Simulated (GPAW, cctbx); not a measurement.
# How far are the atoms of Na5Y from free atoms?

Aim: compute the bonding part of the density of Na5Y, find which reflections carry it, and see how it biases an ordinary refinement.

The start was made by putting kin elements into a known structure type; the compound need not exist, or be stable, in this form. All numbers below are calculated.

## Step 1: Find the equilibrium geometry

The density hangs on the geometry, so cell and atoms are relaxed first, with the symmetry held. The cutoff is set higher than for the density because stress converges slowly with plane waves.

Settings: GPAW 26.7.0, PBE, 570 eV, 4×4×4 k-points, Fermi–Dirac width 0.1 eV, BFGS to 0.03 eV/Å.

```text
cell
1.0
     0.000000000    0.000000000    5.450000000
     6.491000000    0.000000000    0.000000000
    -3.245500000    5.621370896    0.000000000
Y Na
1 5
Direct
0.000000000 0.000000000 0.000000000
0.000000000 0.666666667 0.333333333
0.000000000 0.333333333 0.666666667
0.500000000 0.000000000 0.500000000
0.500000000 0.500000000 0.500000000
0.500000000 0.500000000 0.000000000
```

```console
$ OMP_NUM_THREADS=1 mpirun -n 4 gpaw python run.py > gpaw.log
```

```text
BFGS:    0       -9.481018        0.161330
BFGS:    1       -9.482150        0.157933
BFGS:    2       -9.511506        0.024946
cell  5.5544 6.6160 6.6160  120.00 90.00 90.00
volume 210.552 A^3, largest force 0.000 eV/A, largest stress 0.11 GPa
```

After 2 steps the volume has changed by +5.9 % and the energy by -0.030 eV; the largest stress left is 0.11 GPa. It took 37 s on 4 cores of Arm Neoverse V1 (shared host), peak memory 1.1 GiB.

Relaxed structure: P6/mmm (no. 191), a = 6.6160 Å, b = 6.6160 Å, c = 5.5544 Å, α = 90.00°, β = 90.00°, γ = 120.00°.

| atom | mult. | x | y | z |
| --- | --- | --- | --- | --- |
| Y1 | 1 | 0 | 0 | 0 |
| Na1 | 2 | 2/3 | 1/3 | 0 |
| Na2 | 3 | 0 | 1/2 | 1/2 |

## Step 2: Density and charge transfer

X-rays see the whole electron density, so the PAW density is rebuilt with its core regions. Subtracting spherical free atoms from the same code cancels the cores and leaves the deformation density Δρ, the part due to bonding.

Settings: PBE, 450 eV, 4×4×4 k-points, Fermi–Dirac width 0.1 eV; primitive cell of 6 atoms.

```console
$ OMP_NUM_THREADS=1 mpirun -n 4 gpaw python run.py > gpaw.log
```

```text
|iter:   1|       0s |  -10.440997 | -0.43 |       |
|iter:   2|       1s |  -10.158554 | -2.30 | -1.29 |
|iter:   3|       2s |   -9.445320 | -0.96 | -1.34 |
...
|iter:   8|       7s |   -9.394881c| -5.68 | -3.61 |
|iter:   9|       8s |   -9.394946c| -7.13 | -4.36c|
|iter:  10|       9s |   -9.394920c| -7.95c| -4.65c|
```

```text
grid (56, 70, 70)  electrons 94.000  moved by bonding 0.509 e
deformation density beyond 0.5 A of the nuclei: max 0.019, min -0.036 e/A^3
atom        x       y       z   Voronoi charge  moment
Y 1    0.0000  0.0000  0.0000      0.185       0.00
Na2    0.0000  0.6667  0.3333     -0.065       0.00
Na3    0.0000  0.3333  0.6667     -0.065       0.00
Na4    0.5000  0.0000  0.5000     -0.018       0.00
Na5    0.5000  0.5000  0.5000     -0.018       0.00
Na6    0.5000  0.5000  0.0000     -0.018       0.00
mean inner potential of superposed free atoms 8.112 V
total magnetic moment 0.000 muB
```

Deformation density in a plane through the shortest contact of the Na atom at the origin, in 0.01 e/Å³ (clipped at ±99); x from -1.6 to 4.9 Å, y from 2.4 down to -2.4 Å:

```text
  1   1   1   0   0   0  -1  -1  -1  -1   0   0   0   1   1   1
  1   1   0   0   0   0  -1  -1  -1  -1   0   0   0   0   1   1
  0   0   0   0   0   0   0   0   0   0   0   0   0   0   0   0
  0   0   0   0   0   0   0   0   0   0   0   0   0   0   0   0
  0   0  -1  -1  -1  -1   0   0   0   0  -1  -1  -1  -1   0   0
  0   0  -1  -1   .  -1   0   0   0   0  -1   .  -1  -1   0   0
  0   0  -1   .   .  -1  -1   0   0  -1  -1   .   .  -1   0   0
  0   0  -1  -1   .  -1  -1   0   0  -1  -1   .  -1  -1   0   0
  0   0  -1  -1  -1  -1   0   0   0   0  -1  -1  -1  -1   0   0
  0   0   0   0   0   0   0   0   0   0   0   0   0   0   0   0
  0   0   0   0   0   0   0   0   0   0   0   0   0   0   0   0
 -1  -1   0   0   0   0   1   1   1   1   0   0   0   0  -1  -1
 -1  -1  -1   0   0   1   1   1   1   1   1   0   0  -1  -1  -1
```

Atoms in or within 0.15 Å of the plane: Na (0.0, 0.0), Na (3.3, 0.0) Å. Dots mark points within about 0.45 Å of a nucleus; large values next to them are atomic features.

Na gains most (-0.04 e) and Y loses most (+0.18 e), in averages over each element's sites, which isn't the order of electronegativity: valence and coordination count too, and Voronoi cells cut space at the midplane whatever the atoms' sizes. Along the shortest contact from the Na atom at the map's origin, Na–Na at 3.31 Å, Δρ is 0.00 e/Å³ at the midpoint: little piles up between the atoms. Point values carry grid noise of about 0.01 e/Å³. The run needed 10 iterations, 16 s.

## Step 3: Structure factors

The Fourier components of Δρ, added to those of the free atoms, give the static X-ray structure factors; the Mott–Bethe relation turns them into the Fourier components V of the potential that fast electrons feel.

```text
static structure factors of the conventional cell: F in electrons, V (Mott-Bethe) in volts
   h  k  l      d  |F| table  |F| free   |F| DFT   change   |V| free  |V| DFT  change %
   1  0  0  5.7296    16.095    16.129    16.021   -0.107     0.623    0.699     12.3
   0  0  1  5.5544    25.963    26.004    26.023    0.019     1.341    1.328     -0.9
   1  0  1  3.9881    34.070    34.116    33.973   -0.143     1.691    1.740      2.9
   1  1  0  3.3080    41.838    41.855    41.652   -0.204     1.940    1.989      2.5
   2  0  0  2.8648    49.144    49.104    48.965   -0.138     2.125    2.150      1.2
   1  1  1  2.8421    57.715    57.650    57.489   -0.160     2.523    2.552      1.1
   0  0  2  2.7772    74.593    74.471    74.361   -0.110     3.279    3.297      0.6
   2  0  1  2.5461     2.760     2.652     2.573   -0.079     0.331    0.343      3.4
   1  0  2  2.4991    13.962    14.009    14.112    0.104     0.407    0.393     -3.5
   2  1  0  2.1656    13.508    13.567    13.588    0.022     0.351    0.348     -0.6
   1  1  2  2.1270    36.977    36.917    36.975    0.058     1.289    1.283     -0.4
   2  1  1  2.0177    28.597    28.582    28.613    0.031     0.923    0.920     -0.3
   2  0  2  1.9940    43.699    43.604    43.663    0.059     1.506    1.501     -0.3
   3  0  0  1.9099    35.465    35.417    35.440    0.023     1.158    1.156     -0.2
```

The largest X-ray change is -0.20 e on 110, 0.5 % of |F|. For electrons V goes as (Z − F)/g², so a change of F counts against Z − F, which is small at low angle and wherever the atoms' terms cancel: |V| of 100 moves by +12.3 % (0.62 to 0.70 V) against -0.7 % in |F|. The tabulated Hartree–Fock atoms differ from the free DFT atoms by up to 0.12 e, so the choice of reference atom matters too.

## Step 4: How cheap can the run be?

Cutoff and k-mesh: one is changed at a time, to find what the result needs.

```csv
run,ΔF 110 (e),ΔF 111 (e),ΔF 101 (e),q(Na) (e),moved (e),time
450 eV 4×4×4,-0.204,-0.160,-0.143,-0.037,0.509,16 s
250 eV 4×4×4,-0.206,-0.163,-0.145,-0.038,0.500,8.4 s
350 eV 4×4×4,-0.204,-0.161,-0.143,-0.037,0.507,12 s
750 eV 4×4×4,-0.204,-0.160,-0.143,-0.037,0.514,28 s
450 eV 2×2×2,-0.250,-0.144,-0.129,-0.036,0.513,9.6 s
450 eV 2×2×2,-0.250,-0.144,-0.129,-0.036,0.513,9.6 s
```

Within 0.01 e of the base on all three: 250 eV 4×4×4, 350 eV 4×4×4 and 750 eV 4×4×4. The largest error, 0.046 e, comes with 450 eV 2×2×2. Times are from shared hosts.

## Step 5: What a spherical-atom refinement makes of it

Routine crystallography fits spherical atoms. To see the bias, intensities are simulated from tabulated atoms plus the DFT change ΔF, so that bonding alone can misfit (13766 reflections of the full sphere, merged to the counts below, to 0.4 Å, 1 % proportional noise plus counting noise, assumed isotropic U as listed, Δρ smeared by the mean U) and refined with cctbx over different ranges.

```
                    range  data      R1  GooF  U Y1 (true 0.0043)  U Na1 (true 0.0064)  U Na2 (true 0.0064)  largest shift (Å)  Δρ max, min (e/Å³)
                 all data   738  0.0032  1.00              0.0043               0.0064               0.0064             0.0000         0.14, -0.15
 low resolution, d > 0.84   100  0.0023  1.06              0.0043               0.0063               0.0064             0.0000         0.05, -0.10
     high order, d < 0.75   601  0.0038  1.00              0.0043               0.0064               0.0064             0.0000         0.11, -0.11
occupancies free, d > 0.7   164  0.0022  0.96              0.0043               0.0065               0.0063             0.0000         0.08, -0.06
```

With all data GooF is 1.00, so at this noise the bonding hardly shows; the top residual peak lies 2.78 Å from Y and 2.78 Å from Y. No U is off by more than 3 s.u. at low resolution. Symmetry fixes every coordinate, so the shifts are zero by construction. With Y1 held at 1 and the scale free, the other occupancies refine to Na1 1.002(0.001) and Na2 0.999(0.001), within three s.u. of full.

## Step 6: Answer

Bonding moves 0.51 e in the primitive cell of Na5Y and changes the structure factors of the conventional cell in the table above by at most 0.20 e (110, 0.5 %), and among reflections above 2 % of the strongest by up to 3.0 % (201). The shortest bond, Na–Na, has Δρ = 0.00 e/Å³ at its midpoint. Within 0.01 e of the base on all three: 250 eV 4×4×4, 350 eV 4×4×4 and 750 eV 4×4×4. The largest error, 0.046 e, comes with 450 eV 2×2×2. With all data GooF is 1.00, so at this noise the bonding hardly shows. Limits: static density, frozen cores, no spin–orbit coupling.

[Outputs are excerpts: Python notices, other lines and further rows are left out; steps that failed or that the build refused (PBEsol, TPSS) are not shown.]

[Logs are printed without paths, hosts, clocks, repeated set-up lines and the standing remarks that a program may print on its own settings, such as how far it seeks lower states.]
